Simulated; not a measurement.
# Simulated STM of Pb(533)

Wanted: filled- and empty-state images of Pb(533).

Method: plane-wave DFT, PBE-D3(BJ), built-in PAW, in the first sound run; inputs show where later runs differ.

**1. The starting structure**

The cell holds 11 atoms: 11 Pb. Cell: a = 3.500 Å, b = 11.609 Å, c = 24.549 Å, α = 90.0°, β = 90.0°, γ = 98.7°. Vacuum lies along c.

**2. Relaxation**

The structure is relaxed first, because levels and dipoles at a surface follow the positions of the outer atoms.

The input, input.yaml:

```yaml
crystal:
  lattice:
    - [3.50017857, 0.0, 0.0]
    - [-1.75008928, 11.47610289, 0.0]
    - [0.0, 0.0, 24.5486792315]
  atoms:
    - { symbol: Pb, position: [0.11627907, 0.23255814, 0.3462508072] }
    - { symbol: Pb, position: [0.48837209, 0.97674419, 0.3770006458] }
    - { symbol: Pb, position: [0.86046512, 0.72093023, 0.4077504843] }
    - { symbol: Pb, position: [0.23255814, 0.46511628, 0.4385003229] }
    - { symbol: Pb, position: [0.60465116, 0.20930233, 0.4692501614] }
    - { symbol: Pb, position: [0.97674419, 0.95348837, 0.5] }
    - { symbol: Pb, position: [0.34883721, 0.69767442, 0.5307498386] }
    - { symbol: Pb, position: [0.72093023, 0.44186047, 0.5614996771] }
    - { symbol: Pb, position: [0.09302326, 0.18604651, 0.5922495157] }
    - { symbol: Pb, position: [0.46511628, 0.93023256, 0.6229993542] }
    - { symbol: Pb, position: [0.8372093, 0.6744186, 0.6537491928] }
kpoints:
  mp_grid: { grid: [8, 3, 1] }
hamiltonian:
  xc: pbe
  dispersion: d3bj
scf:
  occupations: { method: fermi_dirac, width: 0.1 }
  convergence: { dr2_threshold: 1.0e-08 }
efield:
  axis: 3
  dipole_correction: true
  ramp_position: 0.97
  ramp_width: 0.06
relax:
  f_tol: 0.015
  max_steps: 90
  constraints: [{ sites: [0, 1, 2] }]
output:
  write_potential: true
  write_density: true
  volumetric_format: npy
```

The run is started by

```sh
$ dft run input.yaml --threads 4 --pin off --max-ram 6144MiB --backend cpu --events-out ev --progress --plain --runs-dir out
```

Numbers of over 12 decimals in the logs are rounded to 6 here.

The program printed:

```text
Warning: crystal.symmetry: narrowed to the stabiliser of the k-point mesh — unitary ops 2 → 1; excluded 1 operation that carries a point of the 8×3×1 mesh (shift [0, 0, 0]) off the mesh (the run samples exactly the mesh kpoints.mp_grid names, as under crystal.symmetry.detect: false, and its converged state has the mesh's symmetry, not the crystal's; ε∞, the Born charges and the force constants of a linear response (`dielectric:` by the response, `phonons.method: dfpt`) are averaged over those of the crystal's operations that the state keeps within a tolerance, where `mesh_tensors`, `unaveraged_element` or `gamma_mean_max_change_ev_ang2` stands beside them; [rest of the remark cut]
Engine: dft, x86_64-unknown-linux-gnu
Pseudopotentials: kind: paw
Pseudopotential: Pb, paw, valence charge 14, recommended cutoff 420 eV (normal), Pb.paw
Functional definition: PBE
  parameter kappa = 0.804
  parameter beta = 0.066725
  exchange = pbe_x(kappa = kappa, mu = beta*pi^2/3)
  correlation = pbe_c(beta = beta)
Crystal: 11 atoms, lattice volume = 986.081 Å³
Basis set: ecut = 420 eV, 19229 PW (Γ), exchange–correlation on 48×160×360 points (8 copies of the dense FFT grid, shifted against one another)
Bands: 93, of which v1, the nominal top of the filled ones, is band 77 counted from 1 (76 counted from 0)
Symmetry: 1 space group operations
k-points: 13 of 24 (time reversal used)
Non-local potential: Pb, projectors of the file, l = 0: 2, l = 1: 2, l = 2: 2, l = 3: 2
PAW form: soft (Blöchl's): semilocal exchange-correlation on the pseudo side does not see the compensation charge
PAW one-centre angular grid: Pb, 590 points (default); XC on 64 Gauss nodes
Initial density: superposition of atomic densities (neutral atoms: chi_scale 0, normalization atom), corrected by the library's trained network
Initial wavefunctions: pseudopotential atomic-orbital guess
Functional: x = pbe(κ = 0.804, μ = 0.219515), c = pbe(β = 0.066725)
SCF iter   1: F=—  HF=-130972.051072 eV  |F-HF|=—  |Δ(HF+E_count)|=         —  Δρ=1.04e-3  dr2=3.51e-2  ethr=1.77e-3  p=0.000 e·Å  D=2.00e-10 V/Å  ΔV_dip=-0.00 eV  dr2_dipole=6.90e-9  V_vac-E_F(+/−)=3.66/3.66 eV  ⟨swp⟩=8.5  Hψ=4989  notcnv=0
efield: sawtooth ramp at fractional position 0.9700 (set: `efield.ramp_position`, or a place that a band, a saddle search or an elastic batch's reference lends), width 0.0600; the density the first Hamiltonian is built on has a dipole p = 0.000 e·Å; the dipole correction subtracts the counter field D = 2.00e-10 V/Å, which shifts the + side's vacuum level by -0.00 eV against the − side's; the planar-averaged density in the ramp window peaks in size at 7.1e-6 e/Å³
preconditioner: auto → LDOS  [metal: Δε(μ)=0.023 eV  Ē_g=15.584 eV  σ=0.100 eV  W_gap=0.06  n_scr=128 (ndim 8)  ℏωp=14.7 eV  f_vac=0.594  D(μ)=6.08/eV (n_scr^D=22)  β→1.0]
SCF iter   2: F=—  HF=-130972.052443 eV  |F-HF|=—  |Δ(HF+E_count)|=   1.37e-3  Δρ=4.01e-4  dr2=2.60e-3  ethr=2.28e-5  p=0.000 e·Å  D=8.19e-6 V/Å  ΔV_dip=-0.00 eV  dr2_dipole=5.23e-9  V_vac-E_F(+/−)=3.73/3.73 eV  ⟨swp⟩=2.4  Hψ=2532  notcnv=0  defer=16
SCF iter   3: F=—  HF=-130972.052902 eV  |F-HF|=—  |Δ(HF+E_count)|=   4.59e-4  Δρ=2.33e-4  dr2=9.45e-4  ethr=1.69e-6  p=-0.000 e·Å  D=-2.43e-6 V/Å  ΔV_dip=0.00 eV  dr2_dipole=1.68e-9  V_vac-E_F(+/−)=3.74/3.74 eV  ⟨swp⟩=2.0  Hψ=2242  notcnv=0  defer=16
SCF iter   4: F=—  HF=-130972.052739 eV  |F-HF|=—  |Δ(HF+E_count)|=   1.64e-4  Δρ=5.81e-5  dr2=7.37e-5  ethr=6.13e-7  p=-0.000 e·Å  D=-5.54e-7 V/Å  ΔV_dip=0.00 eV  dr2_dipole=8.14e-10  V_vac-E_F(+/−)=3.75/3.75 eV  ⟨swp⟩=2.0  Hψ=2193  notcnv=0  defer=16
SCF iter   5: F=—  HF=-130972.052732 eV  |F-HF|=—  |Δ(HF+E_count)|=   6.43e-6  Δρ=2.21e-5  dr2=1.23e-5  ethr=4.79e-8  p=-0.000 e·Å  D=-3.43e-7 V/Å  ΔV_dip=0.00 eV  dr2_dipole=3.81e-12  V_vac-E_F(+/−)=3.75/3.75 eV  ⟨swp⟩=2.3  Hψ=1929  notcnv=0  defer=16
SCF iter   6: F=—  HF=-130972.052724 eV  |F-HF|=—  |Δ(HF+E_count)|=   8.51e-6  Δρ=4.93e-6  dr2=3.85e-7  ethr=8.01e-9  p=0.000 e·Å  D=9.49e-8 V/Å  ΔV_dip=-0.00 eV  dr2_dipole=1.44e-12  V_vac-E_F(+/−)=3.75/3.75 eV  ⟨swp⟩=2.2  Hψ=1973  notcnv=0  defer=16
SCF iter   7: F=—  HF=-130972.052724 eV  |F-HF|=—  |Δ(HF+E_count)|=   1.80e-7  Δρ=1.40e-6  dr2=3.49e-8  ethr=2.50e-10  p=-0.000 e·Å  D=-6.50e-10 V/Å  ΔV_dip=0.00 eV  dr2_dipole=2.57e-14  V_vac-E_F(+/−)=3.75/3.75 eV  ⟨swp⟩=2.1  Hψ=2228  notcnv=0  defer=16
SCF iter   8: F=-130972.052724 eV  HF=-130972.052724 eV  |F-HF|=2.74e-9  |Δ(HF+E_count)|=   2.69e-8  Δρ=4.55e-7  dr2=2.58e-9  ethr=6.49e-12  p=0.000 e·Å  D=2.51e-8 V/Å  ΔV_dip=-0.00 eV  dr2_dipole=3.42e-15  V_vac-E_F(+/−)=3.75/3.75 eV  ⟨swp⟩=10.7  Hψ=8926  notcnv=0
SCF 1 converged in 8 iterations: F = -130972.052724 eV  dr2 = 2.58e-9
  greatest PAW one-centre occupation: 0.979 electrons in one spin orbital (limit 2), on the Pb atom at site 0 (counted from 0), in its partial waves of l = 2
relax step   1: F+E_penalty+E_count = -130972.05272378 eV  Δ(F+E_penalty+E_count) = +0.000e0 eV  max|allowed force component| = 2.100e-1 eV/Å  Δτ_max = 0.0000 Å  (8 SCF iters, accepted)
Initial density: handed on by an earlier stage of this run
Initial wavefunctions: those handed on with the density
iter 1 solved again at ethr=8.11e-6 eV; its pass at ethr=3.10e-3 eV (dr2=1.25e-2 eV) is discarded
SCF iter   1: F=—  HF=-130972.081166 eV  |F-HF|=—  |Δ(HF+E_count)|=         —  Δρ=7.83e-4  dr2=1.16e-2  ethr=8.11e-6  p=-0.000 e·Å  D=-1.10e-8 V/Å  ΔV_dip=0.00 eV  dr2_dipole=1.63e-3  V_vac-E_F(+/−)=3.75/3.75 eV  ⟨swp⟩=2.0  Hψ=4364  notcnv=0  defer=8
efield: sawtooth ramp at fractional position 0.9700 (set: `efield.ramp_position`, or a place that a band, a saddle search or an elastic batch's reference lends), width 0.0600; the density the first Hamiltonian is built on has a dipole p = -0.000 e·Å; the dipole correction subtracts the counter field D = -1.10e-8 V/Å, which shifts the + side's vacuum level by +0.00 eV against the − side's; the planar-averaged density in the ramp window peaks in size at 2.0e-7 e/Å³
preconditioner: auto → LDOS  [metal: Δε(μ)=0.012 eV  Ē_g=15.620 eV  σ=0.100 eV  W_gap=0.03  n_scr=128 (ndim 8)  ℏωp=14.7 eV  f_vac=0.598  D(μ)=6.17/eV (n_scr^D=22)  β→1.0]
SCF iter   2: F=—  HF=-130972.080471 eV  |F-HF|=—  |Δ(HF+E_count)|=   6.95e-4  Δρ=3.06e-4  dr2=3.14e-3  ethr=7.52e-6  p=-0.002 e·Å  D=-3.14e-4 V/Å  ΔV_dip=0.01 eV  dr2_dipole=7.34e-4  V_vac-E_F(+/−)=3.75/3.75 eV  ⟨swp⟩=2.4  Hψ=2085  notcnv=0  defer=8
[...]
SCF iter   7: F=-130972.089365 eV  HF=-130972.089365 eV  |F-HF|=5.24e-9  |Δ(HF+E_count)|=   3.14e-8  Δρ=5.75e-7  dr2=5.12e-9  ethr=6.49e-12  p=-0.004 e·Å  D=-7.18e-4 V/Å  ΔV_dip=0.02 eV  dr2_dipole=4.97e-10  V_vac-E_F(+/−)=3.76/3.74 eV  ⟨swp⟩=7.5  Hψ=9246  notcnv=0
SCF 3 converged in 7 iterations: F = -130972.089365 eV  dr2 = 5.12e-9
relax step   3: F+E_penalty+E_count = -130972.08936545 eV  Δ(F+E_penalty+E_count) = -9.131e-3 eV  max|allowed force component| = 4.602e-2 eV/Å  Δτ_max = 0.0679 Å  (7 SCF iters, accepted)
[...]
relax step   4: F+E_penalty+E_count = -130972.07858993 eV  Δ(F+E_penalty+E_count) = +1.078e-2 eV  max|allowed force component| = 1.485e-1 eV/Å  Δτ_max = 0.0836 Å  (7 SCF iters, rejected (line search))
[...]
relax step   5: F+E_penalty+E_count = -130972.08988023 eV  Δ(F+E_penalty+E_count) = -5.148e-4 eV  max|allowed force component| = 3.486e-2 eV/Å  Δτ_max = 0.0403 Å  (7 SCF iters, accepted)
[...]
relax step   6: F+E_penalty+E_count = -130972.08862404 eV  Δ(F+E_penalty+E_count) = +1.256e-3 eV  max|allowed force component| = 3.654e-2 eV/Å  Δτ_max = 0.0495 Å  (7 SCF iters, rejected (line search))
SCF iter   1: F=—  HF=-130972.090633 eV  |F-HF|=—  |Δ(HF+E_count)|=         —  Δρ=2.18e-4  dr2=5.67e-4  ethr=3.87e-6  p=-0.004 e·Å  D=-8.04e-4 V/Å  ΔV_dip=0.02 eV  dr2_dipole=3.37e-6  V_vac-E_F(+/−)=3.76/3.74 eV  ⟨swp⟩=5.3  Hψ=3399  notcnv=0  defer=15
efield: sawtooth ramp at fractional position 0.9700 (set: `efield.ramp_position`, or a place that a band, a saddle search or an elastic batch's reference lends), width 0.0600; the density the first Hamiltonian is built on has a dipole p = -0.004 e·Å; the dipole correction subtracts the counter field D = -8.04e-4 V/Å, which shifts the + side's vacuum level by +0.02 eV against the − side's; the planar-averaged density in the ramp window peaks in size at 1.9e-7 e/Å³
preconditioner: auto → LDOS  [metal: Δε(μ)=0.009 eV  Ē_g=15.622 eV  σ=0.100 eV  W_gap=0.02  n_scr=128 (ndim 8)  ℏωp=14.7 eV  f_vac=0.599  D(μ)=6.15/eV (n_scr^D=22)  β→1.0]
SCF iter   2: F=—  HF=-130972.090582 eV  |F-HF|=—  |Δ(HF+E_count)|=   5.02e-5  Δρ=1.09e-4  dr2=1.61e-4  ethr=3.68e-7  p=-0.004 e·Å  D=-7.97e-4 V/Å  ΔV_dip=0.02 eV  dr2_dipole=6.38e-6  V_vac-E_F(+/−)=3.76/3.74 eV  ⟨swp⟩=2.0  Hψ=2398  notcnv=0  defer=15
SCF iter   3: F=—  HF=-130972.090560 eV  |F-HF|=—  |Δ(HF+E_count)|=   2.23e-5  Δρ=3.60e-5  dr2=1.76e-5  ethr=1.05e-7  p=-0.004 e·Å  D=-8.24e-4 V/Å  ΔV_dip=0.02 eV  dr2_dipole=3.84e-7  V_vac-E_F(+/−)=3.76/3.74 eV  ⟨swp⟩=2.0  Hψ=2230  notcnv=0  defer=15
SCF iter   4: F=—  HF=-130972.090567 eV  |F-HF|=—  |Δ(HF+E_count)|=   6.70e-6  Δρ=6.23e-6  dr2=4.72e-7  ethr=1.14e-8  p=-0.005 e·Å  D=-8.37e-4 V/Å  ΔV_dip=0.02 eV  dr2_dipole=1.88e-11  V_vac-E_F(+/−)=3.76/3.74 eV  ⟨swp⟩=2.0  Hψ=2205  notcnv=0  defer=15
SCF iter   5: F=—  HF=-130972.090559 eV  |F-HF|=—  |Δ(HF+E_count)|=   7.52e-6  Δρ=2.29e-6  dr2=9.17e-8  ethr=3.07e-10  p=-0.005 e·Å  D=-8.40e-4 V/Å  ΔV_dip=0.02 eV  dr2_dipole=1.82e-9  V_vac-E_F(+/−)=3.76/3.74 eV  ⟨swp⟩=2.1  Hψ=2218  notcnv=0  defer=15
SCF iter   6: F=-130972.090559 eV  HF=-130972.090559 eV  |F-HF|=9.21e-9  |Δ(HF+E_count)|=   2.56e-8  Δρ=6.69e-7  dr2=7.46e-9  ethr=6.49e-12  p=-0.005 e·Å  D=-8.40e-4 V/Å  ΔV_dip=0.02 eV  dr2_dipole=4.76e-10  V_vac-E_F(+/−)=3.76/3.74 eV  ⟨swp⟩=8.5  Hψ=9196  notcnv=0
SCF 7 converged in 6 iterations: F = -130972.090559 eV  dr2 = 7.46e-9
relax step   7: F+E_penalty+E_count = -130972.09055944 eV  Δ(F+E_penalty+E_count) = -6.792e-4 eV  max|allowed force component| = 6.552e-3 eV/Å  Δτ_max = 0.0231 Å  (6 SCF iters, accepted)
NSCF: frozen V_eff on 13 k-points
the band table was solved once a step of the walk had ended and its energy, with any forces and stress, was formed, with the checks that follow a solve (5964 applications of the Hamiltonian). They found nothing against the state; the energy, forces and stress were not computed again (output.eigenvalues in the input reference)
WARN: The output density's exchange-correlation potential varies sharply where the density is thin. Do not read a vacuum level from v_tot or v_xc, or from such a field of the output density. On a cell that repeats whose density bears no net charge and no dipole along the vacuum's axis use v_es (v_loc + v_h of the components); under efield.dipole_correction with no amplitude use v_es + v_field, which holds any externa [...]
SCF converged after 6 iterations
Free energy (F): -130972.090559 eV
Harris-Foulkes:  -130972.090559 eV  (|F-HF|=9.21e-9)
Internal energy: -130971.883412 eV  (E = F + TS)
E sigma→0 (E₀):  -130971.986986 eV
Entropy (-TS):   -0.207147 eV (-18.832 meV/atom)
Fermi energy:    1.236717 eV
Dipole field:    D = -0.000826 V/Å  (p = -0.004504 e·Å, saw-weighted, corrected)
Work function:   Φ+ = 3.7639 eV   Φ− = 3.7436 eV
Levels:          The Fermi level and band energies are counted from a zero that moves with the ramp; work functions are not
--- Per-component energies (eV) ---
  E_band       = -1895.600271
  E_kinetic    = 3172.775003
  E_local      = -109122.401004  (includes V_loc(G=0)·N_el)
  E_nonlocal   = 3844.745816
  E_hartree    = 52671.517287
  E_xc         = -2424.030726
  E_vxc        = -1451.125531  (∫ρ·V_xc dr)
  E_paw        = -114461.383079  (= ΣΔE_a)
  E_vpaw       = -3682.625043  (= ΣTr[D̂ρ^β])
  E_aug_tail   = 0.000531  (compensation charges beyond the density's cutoff)
  E_efield     = 0.000002  (sawtooth field / dipole correction)
  E_vefield    = -0.007153  (∫n·V_field dr)
  E_ewald      = 35350.002182
  E_disp       = -3.109424  (pairwise vdW)
  E_smearing   = -0.207147  (= −TS)
  E_closure    = 0.000000  (closes the sum)
  Σ components = -130972.090559   (vs F -130972.090559, Δ=0.00e0)
--- Forces (eV/Å), atoms counted from 1 ---
  atom   1  Pb     0.00172290    -0.09989584     0.08873540
  atom   2  Pb     0.00290277     0.03367005    -0.04049232
  atom   3  Pb    -0.00508327     0.06915779    -0.04961920
  atom   4  Pb     0.00045132     0.00150619     0.00075201
  atom   5  Pb     0.00100889    -0.00092456     0.00200350
  atom   6  Pb    -0.00077231    -0.00082478     0.00198609
  atom   7  Pb     0.00086763     0.00180083    -0.00066904
  atom   8  Pb    -0.00163911    -0.00091077    -0.00055282
  atom   9  Pb     0.00049776    -0.00655197     0.00043426
  atom  10  Pb     0.00005206     0.00314765    -0.00322333
  atom  11  Pb    -0.00001018    -0.00017601     0.00063844
  max |Σ_I F_I| component: 6.99e-6 eV/Å
--- Band table (eV; the first three rows and the last of 13) ---
  k-point 0: bands = [... 73 lower, 0.9726, 1.6587, 1.7025, 1.9648, 2.1750, 2.6317, 2.9977, 3.7535, ... 12 higher]
  k-point 1: bands = [... 73 lower, 0.5121, 0.9376, 1.5555, 1.9060, 2.3945, 2.7459, 3.3910, 3.7471, ... 12 higher]
  k-point 2: bands = [... 73 lower, 1.0832, 1.4386, 1.5655, 1.7563, 2.1884, 2.7235, 2.8038, 2.9244, ... 12 higher]
  k-point 12: bands = [... 73 lower, -0.6880, -0.5728, -0.4087, -0.1301, 0.7273, 1.4835, 1.7086, 1.9634, ... 12 higher]
--- Relaxed structure (7 steps of the walk, 5 accepted, 0 SCFs on fresh bases) ---
  F+E_penalty+E_count = -130972.09055944 eV   max|allowed force component| = 6.552e-3 eV/Å
  atoms:
    - { symbol: Pb, position: [0.116279, 0.23255814, 0.346251] }
    - { symbol: Pb, position: [0.488372, 0.97674419, 0.377001] }
    - { symbol: Pb, position: [0.860465115, 0.72093023, 0.407750] }
    - { symbol: Pb, position: [0.229040, 0.462486, 0.435707] }
    - { symbol: Pb, position: [0.600604, 0.207588, 0.467681] }
    - { symbol: Pb, position: [0.973701, 0.949292, 0.498481] }
    - { symbol: Pb, position: [0.346368, 0.689802, 0.527605] }
    - { symbol: Pb, position: [0.722149, 0.434463, 0.559972] }
    - { symbol: Pb, position: [0.088282, 0.173614, 0.588539] }
    - { symbol: Pb, position: [0.458179, 0.919374, 0.621264] }
    - { symbol: Pb, position: [0.834399, 0.673625, 0.644554] }
```

Elapsed: 1.8 min, on 4 threads of Intel Xeon 6975P-C (Granite Rapids), shared host; peak memory 2.3 GiB; 6.8 min of CPU time.

Relaxation path:

| step | energy less that of the first step (eV) | largest force component (eV/Å) |
| --- | --- | --- |
| 1 | 0.0000 | 0.2100 |
| 2 | -0.0275 | 0.0838 |
| 3 | -0.0366 | 0.0460 |
| 4 | -0.0259 | 0.1485 |
| 5 | -0.0372 | 0.0349 |
| 6 | -0.0359 | 0.0365 |
| 7 | -0.0378 | 0.0066 |

Relaxation steps 4, 6 were tried and not accepted.

The atoms that moved most (Å):

| atom | dx | dy | dz | length |
| --- | --- | --- | --- | --- |
| Pb11 | -0.008 | -0.009 | -0.226 | 0.226 |
| Pb9 | 0.005 | -0.143 | -0.091 | 0.169 |
| Pb10 | -0.005 | -0.125 | -0.043 | 0.132 |
| Pb7 | 0.005 | -0.090 | -0.077 | 0.119 |
| Pb8 | 0.017 | -0.085 | -0.037 | 0.094 |
| Pb4 | -0.008 | -0.030 | -0.069 | 0.075 |
| Pb6 | -0.003 | -0.048 | -0.037 | 0.061 |
| Pb5 | -0.011 | -0.020 | -0.039 | 0.045 |

Final coordinates:

```cif
data_structure
_symmetry_space_group_name_H-M 'P 1'
_symmetry_Int_Tables_number 1
_cell_length_a 3.5002
_cell_length_b 11.6088
_cell_length_c 24.5487
_cell_angle_alpha 90.000
_cell_angle_beta 90.000
_cell_angle_gamma 98.671
_cell_volume 986.08
loop_
_atom_site_label
_atom_site_type_symbol
_atom_site_fract_x
_atom_site_fract_y
_atom_site_fract_z
_atom_site_occupancy
Pb1 Pb 0.11628 0.23256 0.34625 1
Pb2 Pb 0.48837 0.97674 0.37700 1
Pb3 Pb 0.86047 0.72093 0.40775 1
Pb4 Pb 0.22904 0.46249 0.43571 1
Pb5 Pb 0.60060 0.20759 0.46768 1
Pb6 Pb 0.97370 0.94929 0.49848 1
Pb7 Pb 0.34637 0.68980 0.52760 1
Pb8 Pb 0.72215 0.43446 0.55997 1
Pb9 Pb 0.08828 0.17361 0.58854 1
Pb10 Pb 0.45818 0.91937 0.62126 1
Pb11 Pb 0.83440 0.67363 0.64455 1
```

This step gave:

| Item | Value |
| --- | --- |
| energy at zero smearing | -130971.9870 eV |
| work function, upper face | 3.764 eV |
| work function, lower face | 3.744 eV |
| dipole along the normal | -0.004504 e·Å |
| step between the vacuum levels | 0.02029 eV |

The relaxation took 7 steps and lowered the energy by 0.038 eV; the largest force on the free atoms ends at 0.0066 eV/Å.

The work function of the upper face is 3.76 eV.

(Continued in part 2 of 4.)

[Logs are printed without paths, hosts, clocks, repeated set-up lines and the standing remarks that a program may print on its own settings, such as how far it seeks lower states.]

[Hosts, paths, dates, database ids (printed as entryN), source tags and the programs' standing remarks are cut or masked in the printed files.]
